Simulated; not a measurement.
**One crystal, many levels of theory: CsH (rocksalt (001) film, 3 layers)**

Which level of theory is worth its cost for the gap of CsH (rocksalt (001) film, 3 layers)?

Method: density functionals, hybrids and G0W0, plane waves, PAW.

## Step 1: Set-up

The cell holds 6 atoms: 3 Cs and 3 H. Cell: a = 4.509 Å, b = 4.509 Å, c = 35.300 Å, α = 90.0°, β = 90.0°, γ = 90.0°. It derives from CsH. Vacuum lies along c.

The structure was relaxed with LDA (ions only). The runs that relaxed it are not among those shown. Spin-orbit coupling is left out unless a step names it. The default PAW set here is soft_2. Its files were made with PBE. The Coulomb interaction is cut off across the vacuum.

## Step 2: LDA on the 4×4×1 mesh

Levels along a band path, at the cheap level, show where the edges lie and whether the meshes to come will hold them.

This step: DFT, LDA, plane waves, PAW.

File input.yaml:

```yaml
crystal:
  lattice:
    - [4.5085128368, 0.0, 0.0]
    - [0.0, 4.5085128368, 0.0]
    - [0.0, 0.0, 35.3]
  atoms:
    - { symbol: Cs, position: [0.0, 0.0, 0.4145162091] }
    - { symbol: H, position: [0.5, 0.5, 0.4155705441] }
    - { symbol: Cs, position: [0.5, 0.5, 0.5] }
    - { symbol: H, position: [0.0, 0.0, 0.5] }
    - { symbol: Cs, position: [0.0, 0.0, 0.5854837909] }
    - { symbol: H, position: [0.5, 0.5, 0.5844294559] }
  periodic: [true, true, false]
kpoints:
  mp_grid: { grid: [4, 4, 1] }
  band_path:
    path: [[0, 0, 0], [0.5, 0, 0], [0.5, 0.5, 0], [0, 0.5, 0], [0, 0, 0]]
    npoints: 10
hamiltonian:
  xc: lda
scf:
  occupations: { method: fermi_dirac, width: 0.02 }
  n_extra_bands: 6
output:
  eigenvalues: true
  forces: true
  stress: true
  write_density: true
  write_potential: true
  elf: true
  volumetric_format: npy
```

Launch:

```
$ dft run input.yaml --threads 4 --pin off --max-ram 17510MiB --backend cpu --events-out ev --progress --plain --runs-dir out
```

Numbers of over 12 decimals in the logs are rounded to 6 here.

What it wrote:

```text
scf.n_extra_bands = 6 over 15 filled bands (N_el = 30.0): the run solves 21 bands
Engine: dft, aarch64-unknown-linux-gnu
Pseudopotentials: kind: paw
Pseudopotential: Cs, paw, valence charge 9, recommended cutoff 420 eV (normal), Cs.paw
Pseudopotential: H, paw, valence charge 1, recommended cutoff 420 eV (normal), H.paw
Functional definition: SPW92
  exchange = slater_x
  correlation = pw_c
Crystal: 6 atoms, lattice volume = 717.532 Å³
Basis set: ecut = 420 eV, 14101 PW (Γ)
Bands: 21, of which v1, the nominal top of the filled ones, is band 15 counted from 1 (14 counted from 0)
Symmetry: 16 space group operations
Space group: P4/mmm (ITA 123), of the structure as read, at distance tolerance 9.0e-5 Å
k-points: 6 of 16
Non-local potential: Cs, projectors of the file, l = 0: 3, l = 1: 2, l = 2: 2, l = 3: 2
Non-local potential: H, projectors of the file, l = 0: 2, l = 1: 1
PAW form: soft (Blöchl's): semilocal exchange-correlation on the pseudo side does not see the compensation charge
PAW frozen core: Cs, regenerated for the run's functional, and the local potential with it (the file was generated under x = pbe(κ = 0.804, μ = 0.219515), c = pbe(β = 0.066725))
PAW one-centre angular grid: Cs, 194 points (default); XC on 64 Gauss nodes
PAW one-centre angular grid: H, 110 points (default); XC on 64 Gauss nodes
Initial density: superposition of atomic densities (neutral atoms: chi_scale 0, normalization atom), corrected by the library's trained network
Initial wavefunctions: pseudopotential atomic-orbital guess
Functional: x = slater, c = lda
SCF iter   1: F=—  HF=-16562.345522 eV  |F-HF|=—  |Δ(HF+E_count)|=         —  Δρ=3.89e-3  dr2=1.16e-1  ethr=1.77e-3  ⟨swp⟩=17.2  Hψ=1207  notcnv=0
preconditioner: auto → Resta (q_TF=auto, 1.607 Å⁻¹)  ε∞=1.5  [insulator: Δε(μ)=1.912 eV  Ē_g=9.875 eV  σ=0.020 eV  W_gap=1.00  n_scr=54 (ndim 8)  ℏωp=6.8 eV  f_vac=0.704  D(μ)=0.00/eV (n_scr^D=0)  ε∞_Penn≈1.5  vacuum switching on, ρ_ref=7.1e-3 e/Å³]
SCF iter   2: F=—  HF=-16562.308163 eV  |F-HF|=—  |Δ(HF+E_count)|=   3.74e-2  Δρ=9.72e-4  dr2=5.93e-3  ethr=3.85e-4  ⟨swp⟩=2.2  Hψ=218  notcnv=0  defer=6
SCF iter   3: F=—  HF=-16562.307865 eV  |F-HF|=—  |Δ(HF+E_count)|=   2.99e-4  Δρ=2.23e-4  dr2=3.99e-4  ethr=1.98e-5  ⟨swp⟩=3.2  Hψ=258  notcnv=0  defer=9
SCF iter   4: F=—  HF=-16562.308104 eV  |F-HF|=—  |Δ(HF+E_count)|=   2.39e-4  Δρ=1.05e-4  dr2=1.38e-4  ethr=1.33e-6  ⟨swp⟩=2.7  Hψ=258  notcnv=0  defer=9
SCF iter   5: F=—  HF=-16562.308050 eV  |F-HF|=—  |Δ(HF+E_count)|=   5.37e-5  Δρ=2.77e-5  dr2=7.69e-6  ethr=4.59e-7  ⟨swp⟩=2.2  Hψ=189  notcnv=0  defer=9
SCF iter   6: F=—  HF=-16562.308101 eV  |F-HF|=—  |Δ(HF+E_count)|=   5.04e-5  Δρ=1.20e-5  dr2=1.53e-6  ethr=2.56e-8  ⟨swp⟩=2.2  Hψ=217  notcnv=0  defer=9
SCF iter   7: F=—  HF=-16562.308100 eV  |F-HF|=—  |Δ(HF+E_count)|=   3.05e-7  Δρ=5.43e-6  dr2=3.31e-7  ethr=5.08e-9  ⟨swp⟩=2.5  Hψ=230  notcnv=0  defer=9
SCF iter   8: F=-16562.308100 eV  HF=-16562.308100 eV  |F-HF|=1.42e-8  |Δ(HF+E_count)|=   1.51e-7  Δρ=1.20e-6  dr2=1.59e-8  ethr=3.33e-10  ⟨swp⟩=20.7  Hψ=1158  notcnv=0
SCF 1 converged in 8 iterations: F = -16562.308100 eV  dr2 = 1.59e-8
[...]
NSCF: frozen V_eff on 41 k-points
WARN: The output density's exchange-correlation potential varies sharply where the density is thin. Do not read a vacuum level from v_tot or v_xc, or from such a field of the output density. On a cell that repeats whose density bears no net charge and no dipole along the vacuum's axis use v_es (v_loc + v_h of the components); under efield.dipole_correction with no amplitude use v_es + v_field, which holds any externa [...]
SCF converged after 8 iterations
Free energy (F): -16562.308100 eV
Harris-Foulkes:  -16562.308100 eV  (|F-HF|=1.42e-8)
Internal energy: -16562.308100 eV  (E = F + TS)
E sigma→0 (E₀):  -16562.308100 eV
Fermi energy:    -2.246237 eV
--- Per-component energies (eV) ---
  E_band       = -385.079295
  E_kinetic    = 464.198684
  E_local      = -24522.889264  (includes V_loc(G=0)·N_el)
  E_nonlocal   = 101.304366
  E_hartree    = 12027.998693
  E_xc         = -543.612702
  E_vxc        = -412.714543  (∫ρ·V_xc dr)
  E_paw        = -14709.826281  (= ΣΔE_a)
  E_vpaw       = -70.978501  (= ΣTr[D̂ρ^β])
  E_aug_tail   = -0.003027  (compensation charges beyond the density's cutoff)
  E_ewald      = 10619.709761
  E_core_change = 0.811669  (= ΣΔE_core)
  E_smearing   = -0.000000  (= −TS)
  E_closure    = 0.000000  (closes the sum)
  Σ components = -16562.308100   (vs F -16562.308100, Δ=0.00e0)
--- Forces (eV/Å), atoms counted from 1 ---
  atom   1  Cs     0.00000000     0.00000000     0.00153643
  atom   2  H      0.00000000     0.00000000    -0.00264680
  atom   3  Cs     0.00000000     0.00000000     0.00000000
  atom   4  H     -0.00000000    -0.00000000     0.00000000
  atom   5  Cs     0.00000000     0.00000000    -0.00153643
  atom   6  H      0.00000000     0.00000000     0.00264680
  max |Σ_I F_I| component: 1.42e-29 eV/Å
--- 2D stress c σ (N/m, compression-positive) ---
       -1.502513       0.000000       0.000000
        0.000000      -1.502513       0.000000
        0.000000       0.000000       0.000000
  P = ½ c Tr σ = -1.5025 N/m
--- Band table (eV; the first three rows and the last of 6) ---
  k-point 0: bands = [... 11 lower, -11.3336, -5.0409, -4.5489, -4.4119, -0.7434 (-0.7446°), -0.7314 (-0.7327°), -0.4659 (-0.4659°), 0.2638, ... 2 higher]
  k-point 1: bands = [... 11 lower, -11.3433, -4.4798, -4.1266, -3.9217, -0.6809 (-0.6810°), -0.5913 (-0.5915°), -0.1022 (-0.1034°), 0.0090 (0.0072°), ... 2 higher]
  k-point 2: bands = [... 11 lower, -11.3666, -3.7870, -3.6724, -3.3065, -1.1737, -1.1703, -0.4975, 0.0461 (0.0461°), ... 2 higher]
  k-point 5: bands = [... 11 lower, -11.5385, -4.5220, -4.4184, -4.0530, -0.2499, -0.2499, 0.5861, 0.5861, ... 2 higher]
  ° read free of the cell's end (the report's vacuum.weakly_bound_levels)
```

Run time: 7.2 s. Hardware: 4 threads of Arm Neoverse V2, shared host; peak memory 0.9 GiB.

This step gave:

```yaml
filled_bands: 15
gap: 2.133 eV
valence_top_at: X
conduction_bottom_at: X
least_direct_gap: 2.133 eV
cell_height: 35.3 Å
thickness_between_outer_atoms: 6.035 Å
ionisation_potential_top_face: 3.306 eV
electron_affinity_top_face: 1.174 eV
```

The gap is direct, at (0.500, 0.000, 0.000).

## Step 3: LDA+SOC on the 4×4×1 mesh

Spin-orbit coupling can split or shift the edges; a non-collinear run measures by how much.

This step: DFT, LDA with spin-orbit coupling, plane waves, PAW.

input.yaml, the sections that differ from step 2:

```yaml
kpoints:
  mp_grid: { grid: [4, 4, 1] }
  band_path:
    path: [[0.0, 0.0, 0.0], [0.5, 0.0, 0.0], [0.5, 0.5, 0.0], [0.0, 0.5, 0.0]]
    npoints: 1
scf:
  occupations: { method: fixed }
  n_extra_bands: 12
magnetization:
  noncollinear: true
  spin_orbit: true
# crystal, hamiltonian, output: as in step 2
```

What it wrote:

```text
[...]
non-collinear run that drives no moment, with spin-orbit: no starting moment large enough to seed its density (crystal.atoms[].spin), no starting occupations that ask for one, no magnetisation constraint and no magnetic field, so the semilocal B_xc is pinned to zero
Crystal: 6 atoms, lattice volume = 717.532 Å³
Basis set: ecut = 420 eV, 14101 PW (Γ)
Bands: 42, of which v1, the nominal top of the filled ones, is band 30 counted from 1 (29 counted from 0)
Symmetry: 16 space group operations + 16 with time reversal
[...]
k-points: 6 of 16
Projection manifold: j_resolved (fully-relativistic pseudo-atomic orbitals)
[...]
atom   5  Cs     0.00000000     0.00000000    -0.00218205
  atom   6  H      0.00000000     0.00000000     0.00193119
  max |Σ_I F_I| component: 6.29e-29 eV/Å
--- 2D stress c σ (N/m, compression-positive) ---
       -1.510033       0.000000       0.000000
        0.000000      -1.510033       0.000000
        0.000000       0.000000       0.000000
  P = ½ c Tr σ = -1.5100 N/m
--- Band table (eV; the first three rows and the last of 6) ---
  k-point 0: bands = [... 26 lower, -4.5505, -4.5505, -4.4123, -4.4123, -0.7458 (-0.7470°), -0.7458 (-0.7470°), -0.7343 (-0.7356°), -0.7343 (-0.7356°), ... 8 higher]
  k-point 1: bands = [... 26 lower, -4.1283, -4.1283, -3.9221, -3.9221, -0.6843 (-0.6844°), -0.6843 (-0.6844°), -0.5922 (-0.5924°), -0.5922 (-0.5924°), ... 8 higher]
  k-point 2: bands = [... 26 lower, -3.6738, -3.6738, -3.3077, -3.3077, -1.1763, -1.1763, -1.1686, -1.1686, ... 8 higher]
  k-point 5: bands = [... 26 lower, -4.4211, -4.4211, -4.0559, -4.0559, -0.2678, -0.2678, -0.2361, -0.2361, ... 8 higher]
  ° read free of the cell's end (the report's vacuum.weakly_bound_levels)
[key lines of the parts left out:]
SCF converged after 8 iterations
Magnetization: |M| = 0.0000 μB,  M = (+0.0000, +0.0000, +0.0000) μB
Free energy (F): -16574.615813 eV
Fermi energy:    -3.307683 eV
```

It took 27 s on 4 threads; peak memory 2.2 GiB.

This step gave:

* gap: 2.131 eV
* valence top at: X
* conduction bottom at: X
* least direct gap: 2.131 eV
* cell height: 35.3 Å
* thickness between outer atoms: 6.035 Å
* ionisation potential (top face): 3.308 eV
* electron affinity (top face): 1.176 eV

The gap is that of LDA.

## Step 4: HSE06 on the 4×4×1 mesh

The screened hybrid is the usual rung above semilocal functionals: a quarter of exact exchange, cut off beyond a few ångström.

This step: DFT, HSE06, plane waves, PAW.

input.yaml: that of step 3 with these lines changed.

```diff
@@ -19,16 +19,7 @@
 hamiltonian:
-  xc: lda
+  xc: hse06
 scf:
   occupations: { method: fixed }
-  n_extra_bands: 12
-magnetization:
-  noncollinear: true
-  spin_orbit: true
+  n_extra_bands: 6
 output:
   eigenvalues: true
-  forces: true
-  stress: true
-  write_density: true
-  write_potential: true
-  elf: true
-  volumetric_format: npy
```

What it wrote:

```text
[...]
davidson cushion auto → on  (no smearing: the cushion is to keep the highest requested band from converging to the state above it; pin scf.eigensolver.cushion to override)
Crystal: 6 atoms, lattice volume = 717.532 Å³
Basis set: ecut = 420 eV, 14101 PW (Γ)
Bands: 21, of which v1, the nominal top of the filled ones, is band 15 counted from 1 (14 counted from 0)
[... 1 set-up line as in the run before ...]
[...]
k-points: 6 of 16
[...]
k-point 0: bands = [... 11 lower, -12.1550, -5.3621, -4.9624, -4.7648, -0.5084, -0.4984, 0.4588, 0.6181, ... 2 higher]
  k-point 1: bands = [... 11 lower, -12.1648, -4.8118, -4.5337, -4.2754, -0.2070, -0.1905, 0.5830, 0.7102, ... 2 higher]
  k-point 2: bands = [... 11 lower, -12.1876, -4.1935, -4.0723, -3.7106, -0.3234, -0.3130, 0.3126, 0.6586, ... 2 higher]
  k-point 5: bands = [... 11 lower, -12.3683, -4.9433, -4.8371, -4.4661, 0.6501, 0.6501, 1.4091, 1.4091, ... 2 higher]
  the weakly bound empty levels are not read free of the cell's end (exact_exchange)
[key lines of the parts left out:]
Free energy (F): -17075.628075 eV
Fermi energy:    -3.710645 eV
```

Wall time 2.2 min (4 threads); peak memory 2.6 GiB; 8.6 min of CPU time.

This step gave:

```
gap                             : 3.202 eV
valence top at                  : X
conduction bottom at            : Γ
least direct gap                : 3.387 eV
ionisation potential (top face) : 3.711 eV
electron affinity (top face)    : 0.5083 eV
```

The gap stands +1.07 eV against LDA, and the conduction bottom moves to Γ.

## Step 5: G0W0@LDA, 4×4×1 mesh, 491 empty bands, screening to 45 eV

Now the one-shot GW correction: screening in the RPA, then the self-energy of the levels asked for.

This step: G0W0 on LDA, plane waves, PAW.

input.yaml: that of step 4 with these lines changed.

```diff
@@ -15,11 +15,12 @@
   mp_grid: { grid: [4, 4, 1] }
-  band_path:
-    path: [[0.0, 0.0, 0.0], [0.5, 0.0, 0.0], [0.5, 0.5, 0.0], [0.0, 0.5, 0.0]]
-    npoints: 1
 hamiltonian:
-  xc: hse06
+  xc: lda
 scf:
   occupations: { method: fixed }
-  n_extra_bands: 6
-output:
-  eigenvalues: true
+  convergence: { dr2_threshold: 1.0e-10 }
+gw:
+  n_empty_bands: 491
+  ecut_chi: 45.0
+  qp_bands: [v2, c2]
+  qp_kpoints: band_edges
+  screening: { model: contour_deformation }
```

What it wrote:

```text
[...]
Crystal: 6 atoms, lattice volume = 717.532 Å³
Basis set: ecut = 420 eV, 14101 PW (Γ)
Bands: 21, of which v1, the nominal top of the filled ones, is band 15 counted from 1 (14 counted from 0)
[... 1 set-up line as in the run before ...]
[...]
k-points: 6 of 16
[...]
4    17     -0.3953    -3.5765    -2.8718    -7.6597  0.8180     0.8681     0.8160  root
     5    14     -4.4184   -12.8369     2.3442    -9.2758  0.7127    -5.7360    -5.6353  root ?
     5    15     -4.0530   -13.0736     2.1933    -9.6493  0.7271    -5.3678    -5.2840  root
     5    16     -0.2500    -3.5994    -3.1573    -8.0529  0.8095     1.1107     1.0462  root
     5    17     -0.2500    -3.5994    -3.1573    -8.0529  0.8095     1.1107     1.0462  root
[key lines of the parts left out:]
SCF converged after 10 iterations
Free energy (F): -16562.308100 eV
Fermi energy:    -3.306548 eV
```

Elapsed: 2.6 min, on 4 threads; peak memory 4.8 GiB.

Numbers from this step:

```yaml
bands_summed: 506
plane_waves_in_the_screening_matrix: 531
g0w0_gap_on_the_mesh: 4.380 eV
k_of_the_valence_top: 0, -0.5, 0
k_of_the_conduction_bottom: 0, 0, 0
starting_gap_on_the_mesh: 2.133 eV
least_direct_g0w0_gap_on_the_computed_points: 4.522 eV
```

The gap on the mesh goes from 2.13 eV to 4.38 eV, a correction of +2.25 eV, though a band edge has moved to another state.

## Step 6: All levels together

Times are wall times on 4 threads of Arm Neoverse V2, shared host, good to a factor of about two. G0W0 rows are gaps on the mesh, lowered by the amount that the mesh misses the start's edges, a rough step that assumes the same correction there, and left as they are where G0W0 moved an edge. Each GW time includes its own self-consistent start, and the row with a band path holds that path's cost.

```
   level   mesh  empty bands, cutoff  gap (eV)  least direct gap (eV)     time
     LDA  4×4×1                    -      2.13                   2.13    7.2 s
 LDA+SOC  4×4×1                    -      2.13                   2.13     27 s
   HSE06  4×4×1                    -      3.20                   3.39  2.2 min
G0W0@LDA  4×4×1           491, 45 eV      4.38                      -  2.6 min
```

## Step 7: Summary of results

* LDA: 2.13 eV
* LDA+SOC: 2.13 eV
* HSE06: 3.20 eV
* G0W0@LDA: 4.38 eV (506 bands)
* how G0W0 is read: gap on the mesh, lowered by the amount that the mesh misses the start's edges, a rough step that assumes the same correction there
* known limits: not at the basis limit; coarse mesh for a sheet; no spin-orbit coupling

What this shows: No functional comes within 0.25 eV of G0W0@LDA. Of the functionals, HSE06 lies nearest G0W0@LDA (−1.18 eV). Spin-orbit coupling changes the LDA gap by −0.002 eV; only rows marked SOC hold it. G0W0 puts an edge on another state, which the coupling can shift by another amount. Bands and cutoff are finite, so the gap is not at the basis limit. The miss can reach some tenths of an eV and take either sign; the mesh is an error of its own. In a film the band edges may be surface states, so its gap need not approach the bulk's. At these cutoffs the gaps of films stand short of the band limit, often by tenths of an eV, while the trend with thickness is less touched. The mesh in the plane is coarse for a sheet; gap and any exciton binding can still move on denser ones.

[Paths, hosts, dates, memory and timing lines, banners, echoed tables and standing remarks are left out of the program output.]

[Logs are printed without paths, hosts, clocks, repeated set-up lines and the standing remarks that a program may print on its own settings, such as how far it seeks lower states.]

[Runs of the session that timed out or met a known fault of the program may be left out.]

[Cells called generated may have been cut or substituted from an entry of the Crystallography Open Database or the Materials Project.]

[Hosts, paths, dates, database ids (printed as entryN), source tags and the programs' standing remarks are cut or masked in the printed files.]
